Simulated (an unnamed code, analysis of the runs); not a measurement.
# Conductance against twist: 4,4'-biphenylene with amine ends, rings twisted by 0 degrees, between Au (111) faces with adatoms, and onwards

Wanted: G at twists from flat to perpendicular.

Method: DFT PBE, plane waves, PAW; transmission of a junction between electrodes, in the unnamed code.

Report form: the programs' logs are mostly left out.

## Step 1: Starting point

The cell holds 100 atoms: 74 Au, 2 N, 12 C and 12 H. Cell: a = 8.825 Å, b = 8.825 Å, c = 32.851 Å, α = 90.0°, β = 90.0°, γ = 60.0°. Electrodes: Au (111) 3x3 face with an adatom; the apex atoms were set 11.571 Å apart; the free molecule is Nc1ccc(-c2ccc(N)cc2)cc1. Regions: lower lead, 37 atoms (37 Au); bridge, 26 atoms (2 N, 12 C and 12 H); upper lead, 37 atoms (37 Au). The structure is stacked along c, and the current runs across the ab planes.

## Step 2: The open system, twist 0 degree

The cell is now read as a scatterer between two semi-infinite leads, named by two sites one period apart. The scattering states in its self-consistent potential are matched to the leads' states at each energy. A mesh across the current samples the surface zone of the faces.

input.yaml reads:

```yaml
crystal:
  lattice:
    - [8.8246926292, 0.0, 0.0]
    - [4.4123463146, 7.6424079975, 0.0]
    - [0.0, 0.0, 32.850698215]
  atoms:
    - { symbol: Au, position: [0.722222222, 0.722222222, 0.0] }
    - { symbol: Au, position: [0.722222222, 0.055555556, 0.0] }
    - { symbol: Au, position: [0.722222222, 0.388888889, 0.0] }
    - { symbol: Au, position: [0.055555556, 0.722222222, 0.0] }
    - { symbol: Au, position: [0.055555556, 0.055555556, 0.0] }
    - { symbol: Au, position: [0.055555556, 0.388888889, 0.0] }
    - { symbol: Au, position: [0.388888889, 0.722222222, 0.0] }
    - { symbol: Au, position: [0.388888889, 0.055555556, 0.0] }
    - { symbol: Au, position: [0.388888889, 0.388888889, 0.0] }
    - { symbol: Au, position: [0.833333333, 0.833333333, 0.073111905] }
    - { symbol: Au, position: [0.833333333, 0.166666667, 0.073111905] }
    - { symbol: Au, position: [0.833333333, 0.5, 0.073111905] }
    - { symbol: Au, position: [0.166666667, 0.833333333, 0.073111905] }
    - { symbol: Au, position: [0.166666667, 0.166666667, 0.073111905] }
    - { symbol: Au, position: [0.166666667, 0.5, 0.073111905] }
    - { symbol: Au, position: [0.5, 0.833333333, 0.073111905] }
    - { symbol: Au, position: [0.5, 0.166666667, 0.073111905] }
    - { symbol: Au, position: [0.5, 0.5, 0.073111905] }
    - { symbol: Au, position: [0.944444444, 0.944444444, 0.14622381] }
    - { symbol: Au, position: [0.944444444, 0.277777778, 0.14622381] }
    - { symbol: Au, position: [0.944444444, 0.611111111, 0.14622381] }
    - { symbol: Au, position: [0.277777778, 0.944444444, 0.14622381] }
    - { symbol: Au, position: [0.277777778, 0.277777778, 0.14622381] }
    - { symbol: Au, position: [0.277777778, 0.611111111, 0.14622381] }
    - { symbol: Au, position: [0.611111111, 0.944444444, 0.14622381] }
    - { symbol: Au, position: [0.611111111, 0.277777778, 0.14622381] }
    - { symbol: Au, position: [0.611111111, 0.611111111, 0.14622381] }
    - { symbol: Au, position: [0.055555556, 0.055555556, 0.219335714] }
    - { symbol: Au, position: [0.055555556, 0.388888889, 0.219335714] }
    - { symbol: Au, position: [0.055555556, 0.722222222, 0.219335714] }
[... 7 lines left out ...]
    - { symbol: "N", position: [0.25601882, 0.602991626, 0.323359669] }
    - { symbol: C, position: [0.312754851, 0.578819684, 0.363840913] }
    - { symbol: C, position: [0.341386491, 0.702956951, 0.383211134] }
    - { symbol: C, position: [0.4126036, 0.672880105, 0.422452234] }
    - { symbol: C, position: [0.462526609, 0.515084552, 0.442832708] }
    - { symbol: C, position: [0.44061294, 0.387876622, 0.422343779] }
    - { symbol: C, position: [0.369177589, 0.418521834, 0.383119315] }
    - { symbol: C, position: [0.537625159, 0.483380696, 0.48405531] }
    - { symbol: C, position: [0.587635825, 0.32580896, 0.504544245] }
    - { symbol: C, position: [0.658970503, 0.296181881, 0.543768726] }
    - { symbol: C, position: [0.68729202, 0.420703858, 0.563047147] }
    - { symbol: C, position: [0.63061154, 0.580856793, 0.54367694] }
    - { symbol: C, position: [0.55939693, 0.610909327, 0.504435824] }
    - { symbol: "N", position: [0.743982813, 0.396991148, 0.603528401] }
    - { symbol: H, position: [0.200864984, 0.530433861, 0.31520099] }
    - { symbol: H, position: [0.181304995, 0.730526543, 0.315252506] }
    - { symbol: H, position: [0.308704479, 0.824808553, 0.367951929] }
    - { symbol: H, position: [0.431975735, 0.773123668, 0.436755977] }
    - { symbol: H, position: [0.479259322, 0.262863345, 0.436836489] }
    - { symbol: H, position: [0.357713242, 0.315448268, 0.367867725] }
    - { symbol: H, position: [0.571370651, 0.223977351, 0.490051518] }
    - { symbol: H, position: [0.692653875, 0.174048612, 0.559020366] }
    - { symbol: H, position: [0.641045013, 0.684506623, 0.558936145] }
    - { symbol: H, position: [0.51770054, 0.736933801, 0.490132084] }
    - { symbol: H, position: [0.818870647, 0.269534522, 0.611687039] }
    - { symbol: H, position: [0.798931322, 0.469787401, 0.611635607] }
[... 29 lines left out ...]
    - { symbol: Au, position: [0.611111111, 0.944444444, 0.926888095] }
    - { symbol: Au, position: [0.611111111, 0.277777778, 0.926888095] }
    - { symbol: Au, position: [0.944444444, 0.611111111, 0.926888095] }
    - { symbol: Au, position: [0.944444444, 0.944444444, 0.926888095] }
    - { symbol: Au, position: [0.944444444, 0.277777778, 0.926888095] }
    - { symbol: Au, position: [0.277777778, 0.611111111, 0.926888095] }
    - { symbol: Au, position: [0.277777778, 0.944444444, 0.926888095] }
    - { symbol: Au, position: [0.277777778, 0.277777778, 0.926888095] }
kpoints:
  mp_grid: { grid: [4, 4, 1] }
scf:
  occupations: { method: fermi_dirac, width: 0.1 }
hamiltonian:
  xc: pbe
output:
  transmission: { leads: [[91, 0]], e_range: [-0.7, 0.7], de: 0.035, kmesh: [4, 4] }
  dos: { projected: true, e_range: [-5, 4] }
  write_potential: true
  write_density: true
  volumetric_format: npy
```

The run is started by

```console
$ dft run input.yaml --threads 16 --pin off --max-ram 61440MiB --backend cuda --events-out ev --progress --plain --runs-dir out --max-vram 78GiB
```

The job ended after 3.4 min (1 × NVIDIA GB200 with 16 threads of Arm Neoverse V2, shared host; peak memory 18 GiB; 27 min of CPU time).

Numbers from this step:

```yaml
energy_at_zero_smearing: -977013.6339 eV
transmission_at_the_energy_nearest_the_fermi_level_one_spin: 0.01282
step_of_the_lead_s_hamiltonian: 30.9 meV
conductance_of_the_junction: 0.01290 G₀
conductance_of_the_bulk_lead_a_3x3_cell_mean_over_the_mesh: 7.677 G₀
channels_of_the_bulk_lead_one_spin_mean_over_the_mesh: 7.688
```

Transmission, one spin against energy, zero at the Fermi level:

| energy (eV) | transmission, one spin |
| --- | --- |
| -0.700 | 0.0987 |
| -0.630 | 0.0766 |
| -0.560 | 0.0637 |
| -0.490 | 0.0454 |
| -0.420 | 0.0321 |
| -0.350 | 0.0253 |
| -0.315 | 0.0232 |
| -0.245 | 0.0199 |
| -0.175 | 0.0174 |
| -0.105 | 0.0154 |
| -0.035 | 0.0136 |
| 0.000 | 0.0128 |
| 0.035 | 0.0121 |
| 0.105 | 0.0111 |
| 0.175 | 0.0105 |
| 0.210 | 0.0116 |
| 0.245 | 0.00728 |
| 0.315 | 0.00561 |
| 0.350 | 0.00528 |
| 0.420 | 0.00484 |
| 0.490 | 0.00455 |
| 0.560 | 0.00436 |
| 0.630 | 0.00428 |
| 0.700 | 0.00426 |

Table of open channels of the lead, one spin by energy, zero at the Fermi level:

| energy (eV) | open channels of the lead, one spin |
| --- | --- |
| -0.700 | 5.69 |
| -0.665 | 5.81 |
| -0.630 | 5.81 |
| -0.595 | 5.81 |
| -0.560 | 5.81 |
| -0.525 | 5.81 |
| -0.490 | 5.81 |
| -0.420 | 6.56 |
| -0.385 | 6.56 |
| -0.350 | 6.56 |
| -0.315 | 7.31 |
| -0.280 | 7.69 |
| -0.245 | 7.69 |
| -0.210 | 7.69 |
| -0.175 | 7.69 |
| -0.140 | 7.69 |
| -0.105 | 7.69 |
| -0.070 | 7.69 |
| -0.035 | 7.69 |
| 0.000 | 7.69 |
| 0.035 | 7.69 |
| 0.070 | 7.69 |
| 0.105 | 7.69 |
| 0.140 | 7.69 |
| 0.175 | 7.69 |
| 0.210 | 7.69 |
| 0.245 | 7.31 |
| 0.280 | 7.31 |
| 0.315 | 7.31 |
| 0.350 | 7.31 |
| 0.385 | 7.31 |
| 0.420 | 7.31 |
| 0.490 | 7.31 |
| 0.525 | 7.31 |
| 0.560 | 7.31 |
| 0.595 | 7.31 |
| 0.630 | 7.31 |
| 0.665 | 7.31 |
| 0.700 | 7.31 |

The planar mean of the electrostatic potential energy, less the Fermi level oscillates, so the rows of the table below give means over windows of 2 Å about each position, cut where the curve ends. Its maxima inside the range that stand out by 2 % of the span (Å: eV): 1.3: 0.667, 3.5: 0.743, 6.1: 0.677, 8.6: 3.1, 11.4: 2.94, 13.1: 2.59, 15.2: 3.06, 17.2: 2.68, 19.3: 2.97, 21.8: 3.09, 24.4: 0.916, 26.9: 0.932, 29.2: 0.882, 31.7: 0.899. Its minima: 2.3: -16.1, 4.8: -16.2, 7.2: -16.0, 10.4: 1.63, 12.4: 0.63, 14.2: 0.625, 16.2: 0.660, 18.2: 0.627, 20.0: 1.65, 23.4: -15.7, 25.6: -16.1, 28.2: -15.8, 30.4: -16.1.

The planar mean of the electrostatic potential energy, less the Fermi level by z; means over each step:

| z (Å) | planar mean of the electrostatic potential energy, less the Fermi level (eV) |
| --- | --- |
| 0 | -9.47 |
| 2 | -8.56 |
| 4 | -7.02 |
| 6 | -6.28 |
| 8 | -5.06 |
| 10 | 2.07 |
| 12 | 1.71 |
| 14 | 1.64 |
| 16 | 1.74 |
| 18 | 1.60 |
| 20 | 2.18 |
| 22 | -1.20 |
| 24 | -7.10 |
| 26 | -8.75 |
| 28 | -9.38 |
| 30 | -8.44 |
| 32 | -5.35 |

By hand: the program gives 1.4823 × 10^12 S/m² over the cell's cross-section of 67.44 Å² = 6.744 × 10^-19 m², so one cell conducts 9.997 × 10^-7 S. Divided by G0 = 2e²/h = 7.748 × 10^-5 S this is 0.0129 G0, a resistance of 1000 kΩ.

The conductance is 0.0129 G₀. The value hangs on where a semilocal functional puts the molecule's levels, which is known only roughly. The lead's Hamiltonian steps by 30.9 meV, which the program calls too much for a lead. The largest term of the program's error estimate is 32 %, from the k-mesh.

## Step 3: Landauer integrals

This step: Landauer integrals over the computed T(E), interpolated linearly between its energies (analysis of the runs above).

Conductance and thermopower are moments of T(E) over the thermal window; sliding the window along E stands for a gate that leaves T(E) rigid.

Numbers from this step:

* conductance at 300 K, interpolated from T(E): 0.01291 G₀
* thermopower at 300 K: 11.41 μV/K
* Lorenz number over L0: 1.014

T(E) held rigid; rough near sharp steps of T(E). The conductance at 300 K by shift of the leads' level:

| shift of the leads' level (eV) | conductance at 300 K (G₀) |
| --- | --- |
| -0.350 | 0.0261 |
| -0.300 | 0.0228 |
| -0.250 | 0.0204 |
| -0.200 | 0.0184 |
| -0.150 | 0.0167 |
| -0.100 | 0.0153 |
| -0.050 | 0.0140 |
| 0.000 | 0.0129 |
| 0.050 | 0.012 |
| 0.100 | 0.0113 |
| 0.150 | 0.0107 |
| 0.200 | 0.00996 |
| 0.250 | 0.00796 |
| 0.300 | 0.00624 |
| 0.350 | 0.00542 |

T(E) held rigid; rough near sharp steps of T(E). Table of thermopower at 300 K by shift of the leads' level:

| shift of the leads' level (eV) | thermopower at 300 K (μV/K) |
| --- | --- |
| -0.350 | 22.9 |
| -0.300 | 18.4 |
| -0.250 | 15.8 |
| -0.200 | 14.4 |
| -0.150 | 13.6 |
| -0.100 | 13.1 |
| -0.050 | 12.4 |
| 0.000 | 11.4 |
| 0.050 | 9.99 |
| 0.100 | 8.39 |
| 0.150 | 8.41 |
| 0.200 | 20.2 |
| 0.250 | 35.9 |
| 0.300 | 28.6 |
| 0.350 | 16.5 |

The two levels move by half the bias each and T(E) is held rigid. Current from the zero-bias T(E) against bias:

| bias (V) | current from the zero-bias T(E) (μA) |
| --- | --- |
| 0.000 | 0 |
| 0.100 | 0.100 |
| 0.200 | 0.202 |
| 0.300 | 0.307 |
| 0.400 | 0.415 |
| 0.500 | 0.525 |
| 0.600 | 0.635 |
| 0.700 | 0.752 |
| 0.800 | 0.882 |

By hand, Mott's formula: S = −(π²k²T/3e) d ln T/dE, and π²k²T/3e = 7.33 μV/K × eV at 300 K. The computed T is 0.0144 at -0.070 eV and 0.0116 at +0.070 eV, so d ln T/dE ≈ -1.53 per eV and S ≈ 11.2 μV/K, against 11.4 from the integrals.

The thermopower is 11.4 μV/K. The Lorenz ratio is 1.01, where the Wiedemann-Franz law gives 1. These values rest on a semilocal level alignment and on the mesh across the current. Moving the level by up to 0.1 eV either way gives 8.4 to 13 μV/K.

## Step 4: The open system, twist 20 degree

This step: DFT PBE, plane waves, PAW; transmission of a junction between electrodes (unnamed code).

One ring is turned to 20°, with its anchor, and the junction is built anew at the same bond lengths.

input.yaml reads:

```yaml
crystal:
  lattice:
    - [8.8246926292, 0.0, 0.0]
    - [4.4123463146, 7.6424079975, 0.0]
    - [0.0, 0.0, 32.8247888895]
  atoms:
    - { symbol: Au, position: [0.722222222, 0.722222222, 0.0] }
    - { symbol: Au, position: [0.722222222, 0.055555556, 0.0] }
    - { symbol: Au, position: [0.722222222, 0.388888889, 0.0] }
    - { symbol: Au, position: [0.055555556, 0.722222222, 0.0] }
    - { symbol: Au, position: [0.055555556, 0.055555556, 0.0] }
    - { symbol: Au, position: [0.055555556, 0.388888889, 0.0] }
    - { symbol: Au, position: [0.388888889, 0.722222222, 0.0] }
    - { symbol: Au, position: [0.388888889, 0.055555556, 0.0] }
    - { symbol: Au, position: [0.388888889, 0.388888889, 0.0] }
    - { symbol: Au, position: [0.833333333, 0.833333333, 0.073169614] }
    - { symbol: Au, position: [0.833333333, 0.166666667, 0.073169614] }
    - { symbol: Au, position: [0.833333333, 0.5, 0.073169614] }
    - { symbol: Au, position: [0.166666667, 0.833333333, 0.073169614] }
    - { symbol: Au, position: [0.166666667, 0.166666667, 0.073169614] }
    - { symbol: Au, position: [0.166666667, 0.5, 0.073169614] }
    - { symbol: Au, position: [0.5, 0.833333333, 0.073169614] }
    - { symbol: Au, position: [0.5, 0.166666667, 0.073169614] }
    - { symbol: Au, position: [0.5, 0.5, 0.073169614] }
    - { symbol: Au, position: [0.944444444, 0.944444444, 0.146339227] }
    - { symbol: Au, position: [0.944444444, 0.277777778, 0.146339227] }
    - { symbol: Au, position: [0.944444444, 0.611111111, 0.146339227] }
    - { symbol: Au, position: [0.277777778, 0.944444444, 0.146339227] }
    - { symbol: Au, position: [0.277777778, 0.277777778, 0.146339227] }
    - { symbol: Au, position: [0.277777778, 0.611111111, 0.146339227] }
    - { symbol: Au, position: [0.611111111, 0.944444444, 0.146339227] }
    - { symbol: Au, position: [0.611111111, 0.277777778, 0.146339227] }
    - { symbol: Au, position: [0.611111111, 0.611111111, 0.146339227] }
    - { symbol: Au, position: [0.055555556, 0.055555556, 0.219508841] }
    - { symbol: Au, position: [0.055555556, 0.388888889, 0.219508841] }
    - { symbol: Au, position: [0.055555556, 0.722222222, 0.219508841] }
[... 7 lines left out ...]
    - { symbol: "N", position: [0.253490029, 0.612449617, 0.322920645] }
    - { symbol: C, position: [0.307274442, 0.599829366, 0.363486061] }
    - { symbol: C, position: [0.334158851, 0.72936865, 0.380484406] }
    - { symbol: C, position: [0.402508832, 0.710534762, 0.41984414] }
    - { symbol: C, position: [0.451273747, 0.558744541, 0.442741293] }
    - { symbol: C, position: [0.431186691, 0.425838754, 0.424646926] }
    - { symbol: C, position: [0.362616168, 0.445244628, 0.385294818] }
    - { symbol: C, position: [0.523360268, 0.538852148, 0.484089017] }
    - { symbol: C, position: [0.620976149, 0.373466037, 0.502183393] }
    - { symbol: C, position: [0.689275591, 0.355102366, 0.541535517] }
    - { symbol: C, position: [0.666604248, 0.500671678, 0.563344289] }
    - { symbol: C, position: [0.563025672, 0.666212449, 0.546345954] }
    - { symbol: C, position: [0.494660476, 0.685105282, 0.506986203] }
    - { symbol: "N", position: [0.721632812, 0.483264819, 0.603909715] }
    - { symbol: H, position: [0.199180914, 0.537532623, 0.316334696] }
    - { symbol: H, position: [0.179153219, 0.737402755, 0.312937689] }
    - { symbol: H, position: [0.302328392, 0.846731679, 0.363251851] }
    - { symbol: H, position: [0.420572135, 0.814754998, 0.432253241] }
    - { symbol: H, position: [0.469036637, 0.305115618, 0.441140499] }
    - { symbol: H, position: [0.352525433, 0.337949256, 0.371950111] }
    - { symbol: H, position: [0.644880255, 0.256591319, 0.485689806] }
    - { symbol: H, position: [0.761008711, 0.225227494, 0.554880277] }
    - { symbol: H, position: [0.534053601, 0.782786713, 0.563578507] }
    - { symbol: H, position: [0.415444307, 0.816169958, 0.494577103] }
    - { symbol: H, position: [0.826286491, 0.364481755, 0.610495625] }
    - { symbol: H, position: [0.737485057, 0.583330123, 0.613892711] }
[... 29 lines left out ...]
    - { symbol: Au, position: [0.611111111, 0.944444444, 0.926830386] }
    - { symbol: Au, position: [0.611111111, 0.277777778, 0.926830386] }
    - { symbol: Au, position: [0.944444444, 0.611111111, 0.926830386] }
    - { symbol: Au, position: [0.944444444, 0.944444444, 0.926830386] }
    - { symbol: Au, position: [0.944444444, 0.277777778, 0.926830386] }
    - { symbol: Au, position: [0.277777778, 0.611111111, 0.926830386] }
    - { symbol: Au, position: [0.277777778, 0.944444444, 0.926830386] }
    - { symbol: Au, position: [0.277777778, 0.277777778, 0.926830386] }
kpoints:
  mp_grid: { grid: [4, 4, 1] }
scf:
  occupations: { method: fermi_dirac, width: 0.1 }
hamiltonian:
  xc: pbe
output:
  transmission: { leads: [[91, 0]], e_range: [-0.7, 0.7], de: 0.035, kmesh: [4, 4] }
  dos: { projected: true, e_range: [-5, 4] }
  write_potential: true
  write_density: true
  volumetric_format: npy
```

Run time: 8 min. Hardware: 1 × NVIDIA GB200 with 16 threads; peak memory 19 GiB.

The conductance is 0.0118 G₀. The conductance is 0.91 times that of the last run that gave one. The lead's Hamiltonian steps by 29.4 meV, which the program calls too much for a lead. The largest term of the program's error estimate is 66 %, from band edges of the leads and from resonances.

## Step 5: Landauer integrals

This step: Landauer integrals over the computed T(E), interpolated linearly between its energies (analysis of the runs above).

T(E) held rigid; rough near sharp steps of T(E). Conductance at 300 K against shift of the leads' level:

| shift of the leads' level (eV) | conductance at 300 K (G₀) |
| --- | --- |
| -0.350 | 0.0241 |
| -0.300 | 0.0210 |
| -0.250 | 0.0188 |
| -0.200 | 0.0169 |
| -0.150 | 0.0154 |
| -0.100 | 0.0140 |
| -0.050 | 0.0128 |
| 0.000 | 0.0118 |
| 0.050 | 0.0109 |
| 0.100 | 0.0103 |
| 0.150 | 0.00974 |
| 0.200 | 0.00898 |
| 0.250 | 0.00711 |
| 0.300 | 0.00554 |
| 0.350 | 0.00481 |

The thermopower is 11.7 μV/K. The Lorenz ratio is 1.01, where the Wiedemann-Franz law gives 1. These values rest on a semilocal level alignment and on the mesh across the current. Moving the level by up to 0.1 eV either way gives 8.8 to 13 μV/K.

[end of part 1 of 3]

[Logs are printed without paths, hosts, clocks, repeated set-up lines and the standing remarks that a program may print on its own settings, such as how far it seeks lower states.]

[Hosts, paths, dates, database ids (printed as entryN), source tags and the programs' standing remarks are cut or masked in the printed files.]
